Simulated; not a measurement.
## 1 ML Fe on Re(0001), fcc site, 3 substrate layers: which magnetic order is lowest

A self-consistent run ends on one state, which hangs on the start. Several orders of 1 ML Fe on Re(0001), fcc site, 3 substrate layers are therefore started and their energies compared.

Main program and level: unnamed code; LDA; plane-wave spin-polarised DFT, collinear, PAW, relaxation of atoms; PAW set soft_1.

**1. Set-up**

The cell holds 4 atoms: 3 Re and 1 Fe. Its edges and angles: a = 2.761 Å, b = 2.761 Å, c = 20.563 Å, α = 90.0°, β = 90.0°, γ = 120.0°. pseudomorphic film on a typed substrate lattice, hard-sphere layer spacings, unrelaxed, 14 A of vacuum. Vacuum lies along c.

**2. Coarse relaxation**

The free atoms are relaxed at fixed cell.

File input.yaml:

```yaml
crystal:
  lattice:
    - [2.7608, 0.0, 0.0]
    - [-1.3804, 2.390923, 0.0]
    - [0.0, 0.0, 20.563204]
  atoms:
    - { symbol: Re, position: [0.0, 0.0, 0.340414] }
    - { symbol: Re, position: [0.666667, 0.333333, 0.448816] }
    - { symbol: Re, position: [0.0, 0.0, 0.557219] }
    - { symbol: Fe, position: [0.333333, 0.666667, 0.659586], spin: 2.8 }
magnetization:
  spin_polarized: true
kpoints:
  mp_grid: { grid: [10, 10, 1] }
hamiltonian:
  xc: lda
  pseudopotentials: { kind: paw, paw: { folder: soft_1 }, xc_functional: pbe }
scf:
  occupations: { method: fermi_dirac, width: 0.1 }
  lower_state_search: "off"
relax:
  adjacent_minimum: "off"
  f_tol: 0.05
  max_steps: 40
```

On the command line:

```bash
$ dft run input.yaml --threads 4 --pin off --max-ram 8192MiB --backend cpu --events-out ev --progress --plain --runs-dir out
```

Numbers of over 12 decimals in the logs are rounded to 6 here.

Output:

```text
Warning: the atoms were moved onto the symmetric positions of the space group found under crystal.symmetry.tolerance 1.0e-5 (fractional; no operation is sought that the atoms, as they stand in a round, miss by more than twice it, and no atom is moved by as much as it), and the run uses the moved positions. Before a round's move an operation carried an atom to 2.76e-6 Å from where it should land, the largest such dist [...]
Engine: dft, aarch64-unknown-linux-gnu
Pseudopotentials: kind: paw
Pseudopotential: Re, paw, valence charge 15, recommended cutoff 420 eV (normal), soft_1/Re.paw
Pseudopotential: Fe, paw, valence charge 16, recommended cutoff 420 eV (normal), soft_1/Fe.paw
Functional definition: SPW92
  exchange = slater_x
  correlation = pw_c
Crystal: 4 atoms, lattice volume = 135.735 Å³
Basis set: ecut = 420 eV, 2631 PW (Γ)
Bands: 39, of which v1, the nominal top of the filled ones, is band 31 counted from 1 (30 counted from 0)
Symmetry: 6 space group operations
Space group: P3m1 (ITA 156), of the structure as read, at distance tolerance 5.1e-5 Å
Magnetic group: BNS 156.49 (UNI 1279), of the structure as read, at distance tolerance 5.1e-5 Å
k-points: 14 of 100 (time reversal used)
Non-local potential: Re, projectors of the file, l = 0: 3, l = 1: 2, l = 2: 2, l = 3: 1
Non-local potential: Fe, projectors of the file, l = 0: 3, l = 1: 2, l = 2: 3, l = 3: 1
PAW form: soft (Blöchl's): semilocal exchange-correlation on the pseudo side does not see the compensation charge
PAW frozen core: Re, regenerated for the run's functional, and the local potential with it (the file was generated under x = pbe(κ = 0.804, μ = 0.219515), c = pbe(β = 0.066725))
PAW frozen core: Fe, regenerated for the run's functional, and the local potential with it (the file was generated under x = pbe(κ = 0.804, μ = 0.219515), c = pbe(β = 0.066725))
PAW one-centre angular grid: Re, 590 points (default); XC on 64 Gauss nodes
PAW one-centre angular grid: Fe, 590 points (default); XC on 64 Gauss nodes
Initial density: superposition of atomic densities (neutral atoms: chi_scale 0, normalization atom)
Starting moments: Σ|m| = 2.8 μB on 1 of 4 sites
Initial wavefunctions: pseudopotential atomic-orbital guess
Functional: x = slater, c = lda
SCF iter   1: F=—  HF=-36244.327491 eV  |F-HF|=—  |Δ(HF+E_count)|=         —  Δρ=4.73e-2 (↑2.37e-2 ↓4.73e-2)  dr2=3.21e1  dr2_m=4.83e-1  M=1.962 μB ∫|m|=2.257 μB  β_m=0.30  ethr=3.10e-3  ⟨swp⟩=8.5  Hψ=5186  notcnv=0
preconditioner: auto → LDOS  [metal: Δε(μ)=0.058 eV  Ē_g=5.515 eV  σ=0.100 eV  W_gap=0.15  n_scr=14 (ndim 8)  ℏωp=17.2 eV  f_vac=0.496  D(μ)=4.39/eV (n_scr^D=14)]
spin=Collinear: LDOS preconditioning applied to the charge; magnetization (m = ρ↑ − ρ↓) channel mixes plain (no charge-response kernel on spin).
SCF iter   2: F=—  HF=-36242.947144 eV  |F-HF|=—  |Δ(HF+E_count)|=    1.38e0  Δρ=2.58e-2 (↑1.46e-2 ↓2.58e-2)  dr2=1.09e1  dr2_m=1.40e-1  M=2.037 μB ∫|m|=2.365 μB  β_m=0.30  ethr=3.10e-3  ⟨swp⟩=2.3  Hψ=1867  notcnv=0  defer=14
SCF iter   3: F=—  HF=-36242.470006 eV  |F-HF|=—  |Δ(HF+E_count)|=   4.77e-1  Δρ=6.80e-3 (↑6.80e-3 ↓6.28e-3)  dr2=4.75e-1  dr2_m=1.96e-2  M=2.161 μB ∫|m|=2.525 μB  β_m=1.00  ethr=3.10e-3  ⟨swp⟩=2.5  Hψ=1713  notcnv=0  defer=14
SCF iter   4: F=—  HF=-36242.478960 eV  |F-HF|=—  |Δ(HF+E_count)|=   8.95e-3  Δρ=4.49e-3 (↑4.49e-3 ↓2.53e-3)  dr2=1.20e-1  dr2_m=2.80e-3  M=2.102 μB ∫|m|=2.607 μB  β_m=1.00  ethr=7.79e-4  ⟨swp⟩=2.9  Hψ=1927  notcnv=0  defer=9
SCF iter   5: F=—  HF=-36242.473047 eV  |F-HF|=—  |Δ(HF+E_count)|=   5.91e-3  Δρ=2.29e-3 (↑1.82e-3 ↓2.29e-3)  dr2=2.50e-2  dr2_m=3.75e-3  M=2.126 μB ∫|m|=2.674 μB  β_m=1.00  ethr=1.96e-4  ⟨swp⟩=2.0  Hψ=1357  notcnv=0  defer=8
[...]
SCF iter  10: F=—  HF=-36242.474756 eV  |F-HF|=—  |Δ(HF+E_count)|=   1.06e-4  Δρ=6.04e-4 (↑3.76e-4 ↓6.04e-4)  dr2=2.14e-3  dr2_m=1.88e-5  M=2.188 μB ∫|m|=2.742 μB  β_m=0.58  ethr=4.22e-6  ⟨swp⟩=1.8  Hψ=1229  notcnv=0  defer=5
SCF iter  11: F=—  HF=-36242.474658 eV  |F-HF|=—  |Δ(HF+E_count)|=   9.75e-5  Δρ=1.92e-4 (↑1.92e-4 ↓7.40e-5)  dr2=1.61e-4  dr2_m=6.82e-6  M=2.190 μB ∫|m|=2.743 μB  β_m=0.63  ethr=3.52e-6  ⟨swp⟩=1.4  Hψ=1190  notcnv=0  defer=5
iter 12 did not close the SCF: its close was put off for the exchange–correlation potential of the local minority spin (scf_convergence_deferred on its scf_iter line)
SCF iter  12: F=-36242.474645 eV  HF=-36242.474659 eV  |F-HF|=1.41e-5  |Δ(HF+E_count)|=   1.04e-6  Δρ=8.46e-5 (↑8.46e-5 ↓2.36e-5)  dr2=1.61e-5  dr2_m=2.41e-6  M=2.187 μB ∫|m|=2.740 μB  β_m=0.66  ethr=1.02e-7  ⟨swp⟩=3.1  Hψ=3872  notcnv=0
iter 13 did not close the SCF: its close was put off for an unfilled level that stood over its bar (scf_convergence_deferred on its scf_iter line)
SCF iter  13: F=-36242.474659 eV  HF=-36242.474661 eV  |F-HF|=2.37e-6  |Δ(HF+E_count)|=   2.19e-6  Δρ=2.87e-5 (↑2.87e-5 ↓9.16e-6)  dr2=2.56e-6  dr2_m=2.29e-7  M=2.185 μB ∫|m|=2.738 μB  β_m=0.65  ethr=2.64e-8  ⟨swp⟩=2.0  Hψ=2745  notcnv=0
SCF iter  14: F=-36242.474662 eV  HF=-36242.474662 eV  |F-HF|=4.43e-8  |Δ(HF+E_count)|=   2.19e-7  Δρ=6.96e-6 (↑6.96e-6 ↓4.86e-6)  dr2=9.62e-8  dr2_m=3.30e-8  M=2.184 μB ∫|m|=2.737 μB  ethr=4.19e-9  ⟨swp⟩=1.1  Hψ=2551  notcnv=0
SCF 1 converged in 14 iterations: F = -36242.474662 eV  dr2 = 9.62e-8
[...]
relax step   1: F+E_penalty+E_count = -36242.47466156 eV  Δ(F+E_penalty+E_count) = +0.000e0 eV  max|allowed force component| = 1.498e0 eV/Å  Δτ_max = 0.0000 Å  (14 SCF iters, dr2 threshold 6.25e-5 eV, accepted)
[...]
relax step   2: F+E_penalty+E_count = -36242.63053711 eV  Δ(F+E_penalty+E_count) = -1.559e-1 eV  max|allowed force component| = 1.436e0 eV/Å  Δτ_max = 0.1949 Å  (10 SCF iters, dr2 threshold 1.00e-4 eV, accepted)
[...]
relax step   4: F+E_penalty+E_count = -36242.85576142 eV  Δ(F+E_penalty+E_count) = -1.099e-1 eV  max|allowed force component| = 2.383e-1 eV/Å  Δτ_max = 0.1207 Å  (13 SCF iters, dr2 threshold 1.00e-4 eV, accepted)
[...]
relax step   6: F+E_penalty+E_count = -36242.85779794 eV  Δ(F+E_penalty+E_count) = -3.394e-4 eV  max|allowed force component| = 3.369e-3 eV/Å  Δτ_max = 0.0045 Å  (12 SCF iters, accepted)
SCF converged after 12 iterations
Magnetization: -0.0000 μB (30.5000 up, 30.5000 down)
Absolute magnetization: 0.0000 μB (∫|ρ↑−ρ↓|, with the PAW one-centre terms)
Spin contamination: 0.0000 ħ² per cell (⟨S²⟩ above its minimum at these occupations)
Per-site moments (μB) at R_I (Å): [(2.917921580766668e-7, 1.070840), (3.7960555579678274e-7, 1.070840), (1.6069366478943961e-6, 0.999404), (-1.2604177009521703e-5, 0.999404)]
Free energy (F): -36242.857798 eV
Harris-Foulkes:  -36242.857798 eV  (|F-HF|=1.71e-9)
Internal energy: -36242.760097 eV  (E = F + TS)
E sigma→0 (E₀):  -36242.808948 eV
Entropy (-TS):   -0.097700 eV (-24.425 meV/atom)
Fermi energy:    6.424688 eV
--- Per-component energies (eV) ---
  E_band       = -1407.339844
  E_kinetic    = 1901.682373
  E_local      = -67210.729754  (includes V_loc(G=0)·N_el)
  E_nonlocal   = 554.062596
  E_hartree    = 32578.107956
  E_xc         = -1169.914106
  E_vxc        = -1010.355222  (∫ρ·V_xc dr)
  E_paw        = -26661.915984  (= ΣΔE_a)
  E_vpaw       = -798.215810  (= ΣTr[D̂ρ^β])
  E_aug_tail   = -0.000769  (compensation charges beyond the density's cutoff)
  E_ewald      = 23764.588544
  E_core_change = 1.359046  (= ΣΔE_core)
  E_smearing   = -0.097700  (= −TS)
  E_closure    = -0.000000  (closes the sum)
  Σ components = -36242.857798   (vs F -36242.857798, Δ=0.00e0)
--- Forces (eV/Å), atoms counted from 1 ---
  atom   1  Re     0.00000000     0.00000000     0.00091150
  atom   2  Re     0.00000000     0.00000000     0.00198576
  atom   3  Re     0.00000000    -0.00000000    -0.00338770
  atom   4  Fe     0.00000000     0.00000000     0.00041588
  max |Σ_I F_I| component: 7.46e-5 eV/Å
--- Relaxed structure (6 steps of the walk, 6 accepted, 0 SCFs on fresh bases) ---
  F+E_penalty+E_count = -36242.85779794 eV   max|allowed force component| = 3.369e-3 eV/Å
  atoms:
    - { symbol: Re, position: [0, 0, 0.347827] }
    - { symbol: Re, position: [0.666667, 0.333333, 0.447472] }
    - { symbol: Re, position: [0, 0, 0.561002] }
    - { symbol: Fe, position: [0.333333, 0.666667, 0.649734] }
```

Run time: 31 s. Hardware: 4 threads of Arm Neoverse V1, shared host; peak memory 0.46 GiB; 2 min of CPU time.

The steps of the relaxation:

```
step  energy less that of the first step (eV)  largest force component (eV/Å)
   1                                   0.0000                          1.4982
   2                                  -0.1559                          1.4357
   3                                  -0.2712                          1.7574
   4                                  -0.3811                          0.2383
   5                                  -0.3828                          0.0900
   6                                  -0.3831                          0.0034
```

Forces are held to the 6 operations that the run works with; a distortion that breaks them can't arise in this run.

The atoms that moved most (Å):

```csv
atom,dx,dy,dz,length
Fe4,0.000,0.000,-0.203,0.203
Re1,0.000,0.000,0.152,0.152
Re3,0.000,0.000,0.078,0.078
Re2,0.000,0.000,-0.028,0.028
```

Final coordinates:

```cif
data_structure
_symmetry_space_group_name_H-M 'P 1'
_symmetry_Int_Tables_number 1
_cell_length_a 2.7608
_cell_length_b 2.7608
_cell_length_c 20.5632
_cell_angle_alpha 90.000
_cell_angle_beta 90.000
_cell_angle_gamma 120.000
_cell_volume 135.73
loop_
_atom_site_label
_atom_site_type_symbol
_atom_site_fract_x
_atom_site_fract_y
_atom_site_fract_z
_atom_site_occupancy
Re1 Re 0.00000 0.00000 0.34783 1
Re2 Re 0.66667 0.33333 0.44747 1
Re3 Re 0.00000 0.00000 0.56100 1
Fe4 Fe 0.33333 0.66667 0.64973 1
```

The relaxation ends 96 meV an atom lower, with a largest force component of 0.0034 eV/Å.

**3. Relaxing the structure**

The relaxation goes on from the geometry reached so far.

input.yaml, the sections that differ from step 2:

```yaml
crystal:
  lattice:
    - [2.76080004, 0.0, 0.0]
    - [-1.38040002, 2.39092297, 0.0]
    - [0.0, 0.0, 20.563204]
  atoms:
    - { symbol: Re, position: [0.0, 0.0, 0.34782736] }
    - { symbol: Re, position: [0.66666667, 0.33333333, 0.44747159] }
    - { symbol: Re, position: [0.0, 0.0, 0.56100167] }
    - { symbol: Fe, position: [0.33333333, 0.66666667, 0.64973438], spin: 2.8 }
kpoints:
  mp_grid: { grid: [14, 14, 1] }
relax:
  adjacent_minimum: "off"
  f_tol: 0.01
  max_steps: 60
# magnetization, hamiltonian, scf: as in step 2
```

Output:

```text
[...]
Crystal: 4 atoms, lattice volume = 135.735 Å³
Basis set: ecut = 420 eV, 2631 PW (Γ)
Bands: 39, of which v1, the nominal top of the filled ones, is band 31 counted from 1 (30 counted from 0)
Symmetry: 6 space group operations
[...]
k-points: 24 of 196 (time reversal used)
[...]
Starting moments: Σ|m| = 2.8 μB on 1 of 4 sites
[...]
SCF iter   1: F=—  HF=-36244.887348 eV  |F-HF|=—  |Δ(HF+E_count)|=         —  Δρ=5.81e-2 (↑2.51e-2 ↓5.81e-2)  dr2=2.69e1  dr2_m=1.20e0  M=1.550 μB ∫|m|=1.952 μB  β_m=0.30  ethr=3.10e-3  ⟨swp⟩=9.1  Hψ=9696  notcnv=0
[...]
SCF iter  34: F=-36242.834320 eV  HF=-36242.834320 eV  |F-HF|=5.46e-10  |Δ(HF+E_count)|=   1.91e-9  Δρ=3.07e-7 (↑3.07e-7 ↓2.12e-7)  dr2=5.21e-10  dr2_m=9.36e-12  M=-0.000 μB ∫|m|=0.000 μB  ethr=1.10e-11  ⟨swp⟩=1.0  Hψ=6664  notcnv=0
WARN: the starting moments were not kept: the SCF closed with an absolute magnetisation of 2.3e-4 μB, where they sum to 2.8 μB in size (1 site). That is at most 0.1 of that sum. Measured as dr2_m measures the in/out step, that magnetisation stands 6.0e-8 eV from none, at or under the dr2_threshold of 2.5e-6 eV: it is no larger than a step whose dr2_m would equal this threshold. The system may hold no moment; this SCF [...]
SCF 1 converged in 34 iterations: F = -36242.834320 eV  dr2 = 5.21e-10
[...]
relax step   1: F+E_penalty+E_count = -36242.83432047 eV  Δ(F+E_penalty+E_count) = +0.000e0 eV  max|allowed force component| = 2.505e-2 eV/Å  Δτ_max = 0.0000 Å  (34 SCF iters, dr2 threshold 2.50e-6 eV, accepted)
[...]
relax step   2: F+E_penalty+E_count = -36242.83431351 eV  Δ(F+E_penalty+E_count) = +6.959e-6 eV  max|allowed force component| = 2.546e-2 eV/Å  Δτ_max = 0.0025 Å  (9 SCF iters, rejected (line search))
[...]
relax step   4: F+E_penalty+E_count = -36242.83431352 eV  Δ(F+E_penalty+E_count) = +6.943e-6 eV  max|allowed force component| = 2.545e-2 eV/Å  Δτ_max = 0.0025 Å  (9 SCF iters, rejected (line search))
[...]
relax step   5: F+E_penalty+E_count = -36242.83433805 eV  Δ(F+E_penalty+E_count) = -1.758e-5 eV  max|allowed force component| = 1.121e-3 eV/Å  Δτ_max = 0.0011 Å  (9 SCF iters, accepted)
SCF converged after 9 iterations
Magnetization: -0.0002 μB (30.4999 up, 30.5001 down)
Absolute magnetization: 0.0003 μB (∫|ρ↑−ρ↓|, with the PAW one-centre terms)
[...]
Per-site moments (μB) at R_I (Å): [(3.557926105119347e-6, 1.071248), (1.3872605526606504e-6, 1.071248), (2.5525797413892574e-5, 0.999498), (-0.000204013, 0.999498)]
Free energy (F): -36242.834338 eV
[...]
Internal energy: -36242.712723 eV  (E = F + TS)
E sigma→0 (E₀):  -36242.773530 eV
Entropy (-TS):   -0.121615 eV (-30.404 meV/atom)
Fermi energy:    6.387241 eV
[...]
--- Forces (eV/Å), atoms counted from 1 ---
  atom   1  Re    -0.00000000    -0.00000000     0.00111702
  atom   2  Re     0.00000000    -0.00000000    -0.00059675
  atom   3  Re    -0.00000000     0.00000000    -0.00086470
  atom   4  Fe     0.00000000    -0.00000000     0.00032705
  max |Σ_I F_I| component: 1.74e-5 eV/Å
--- Relaxed structure (5 steps of the walk, 3 accepted, 0 SCFs on fresh bases) ---
  F+E_penalty+E_count = -36242.83433805 eV   max|allowed force component| = 1.121e-3 eV/Å
  atoms:
    - { symbol: Re, position: [0, 0, 0.347818] }
    - { symbol: Re, position: [0.666667, 0.333333, 0.447523] }
    - { symbol: Re, position: [0, 0, 0.560974] }
    - { symbol: Fe, position: [0.333333, 0.666667, 0.649721] }
```

Wall time 48 s (4 threads); peak memory 0.52 GiB.

Hardly anything moved in the relaxation; the energy changed by under 0.2 meV an atom.

**4. Start 1: ferro +**

The density is converged from the given moments; the state reached depends on that start.

All moments start parallel, the simplest order.

input.yaml, the sections that differ from step 3:

```yaml
crystal:
  lattice:
    - [2.76080004, 0.0, 0.0]
    - [-1.38040002, 2.39092297, 0.0]
    - [0.0, 0.0, 20.563204]
  atoms:
    - { symbol: Re, position: [0.0, 0.0, 0.34781758] }
    - { symbol: Re, position: [0.66666667, 0.33333333, 0.44752279] }
    - { symbol: Re, position: [0.0, 0.0, 0.56097354] }
    - { symbol: Fe, position: [0.33333333, 0.66666667, 0.64972109], spin: 2.8 }
checkpoint:
  write: ground.run
  compress: false
  write_wavefunctions: false
  write_every: 100000
# magnetization, kpoints, hamiltonian, scf: as in step 3
# relax: removed
```

Output:

```text
[...]
Crystal: 4 atoms, lattice volume = 135.735 Å³
Basis set: ecut = 420 eV, 2631 PW (Γ)
Bands: 39, of which v1, the nominal top of the filled ones, is band 31 counted from 1 (30 counted from 0)
Symmetry: 6 space group operations
[...]
k-points: 24 of 196 (time reversal used)
[...]
Starting moments: Σ|m| = 2.8 μB on 1 of 4 sites
[...]
SCF iter   1: F=—  HF=-36244.886774 eV  |F-HF|=—  |Δ(HF+E_count)|=         —  Δρ=5.81e-2 (↑2.51e-2 ↓5.81e-2)  dr2=2.70e1  dr2_m=1.19e0  M=1.551 μB ∫|m|=1.952 μB  β_m=0.30  ethr=3.10e-3  ⟨swp⟩=9.1  Hψ=9696  notcnv=0
[...]
SCF iter  39: F=-36242.834338 eV  HF=-36242.834338 eV  |F-HF|=3.64e-11  |Δ(HF+E_count)|=  2.18e-11  Δρ=3.97e-8 (↑3.68e-8 ↓3.97e-8)  dr2=1.47e-11  dr2_m=2.43e-13  M=-0.000 μB ∫|m|=0.000 μB  ethr=1.00e-12  ⟨swp⟩=1.1  Hψ=3997  notcnv=0
[...]
SCF 1 converged in 39 iterations: F = -36242.834338 eV  dr2 = 1.47e-11
[...]
SCF converged after 39 iterations
an eigenvalue changed by more than its tolerance at an iteration that met the thresholds in force, so the SCF went on 5 times, its first undamped step at iteration 34: the last check found none over its tolerance
Magnetization: -0.0001 μB (30.5000 up, 30.5000 down)
Absolute magnetization: 0.0001 μB (∫|ρ↑−ρ↓|, with the PAW one-centre terms)
[...]
Per-site moments (μB) at R_I (Å): [(1.9155239310179713e-6, 1.071248), (7.639478345957666e-7, 1.071248), (1.4476500417177788e-5, 0.999498), (-0.00011442, 0.999498)]
Free energy (F): -36242.834338 eV
[...]
Internal energy: -36242.712723 eV  (E = F + TS)
E sigma→0 (E₀):  -36242.773530 eV
Entropy (-TS):   -0.121615 eV (-30.404 meV/atom)
Fermi energy:    6.387248 eV
[...]
```

Elapsed: 28 s, on 4 threads; peak memory 0.49 GiB; 1.8 min of CPU time.

Reading the cycles: dr2 is the Hartree energy of the density residual (eV), the measure of convergence; HF is the Harris–Foulkes estimate of the energy, which meets the free energy F at convergence.

[end of part 1 of 2]

[Logs and program files are shortened in this print: banners, set-up blocks, solver, clock and traceback lines can be left out without a mark of their own.]

[Logs are printed without paths, hosts, clocks, repeated set-up lines and the standing remarks that a program may print on its own settings, such as how far it seeks lower states.]

[Hosts, paths, dates, database ids (printed as entryN), source tags and the programs' standing remarks are cut or masked in the printed files.]

[Where a cell is said to come from a database of computed structures, the database is the Materials Project.]
